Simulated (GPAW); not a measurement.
Records of electronic-structure calculations.

### Conductance along a series: a carbon nanotube (3, 3); atoms of 3 repeats displaced at random

The cell holds 132 atoms: 132 C. Cell: a = 12.068 Å, b = 12.068 Å, c = 27.055 Å, α = 90.0°, β = 90.0°, γ = 90.0°. Regions: left lead, 48 atoms (48 C); channel, 36 atoms (36 C); right lead, 48 atoms (48 C). Vacuum lies along a and b. The structure is stacked along c, and the current runs across the ab planes.

- method: GPAW LCAO, PAW setups; Landauer transmission from Green's functions with principal layers (ASE), zero bias
- program: GPAW 26.7.0
- settings of one run: displacement 0.02 Å, szp(dzp) basis, PBE, grid spacing 0.2 Å, smearing width 0.1 eV, energies (-2, 2, 0.05) eV, broadening 0.0001 eV, 15 k-points along the leads, period 7.37854 Å, temperature 200 K, bias (0.1, 0.2, 0.5, 1, 1.5, 2) V
- cost: 6 runs, 1.7 h in all on 1 thread of Arm Neoverse V1, shared host (the runs of this entry)
- notes: The geometry was built from estimated bond lengths and not relaxed, so the numbers describe this model structure. The currents use the zero-bias T(E) throughout, which holds only while the bias is small against the distance to the nearest feature.
- conductance, first and last member: 1.97 and 0.857 G₀
- largest and smallest: 1.97 and 0.857 G₀

As the r.m.s. displacement goes from 0.02 to 0.16 Å, the conductance goes from 1.97 to 0.857 G₀. The conductance falls at every step of the series.

[Hosts, paths, dates, database ids (printed as entryN), source tags and the programs' standing remarks are cut or masked in the printed files.]
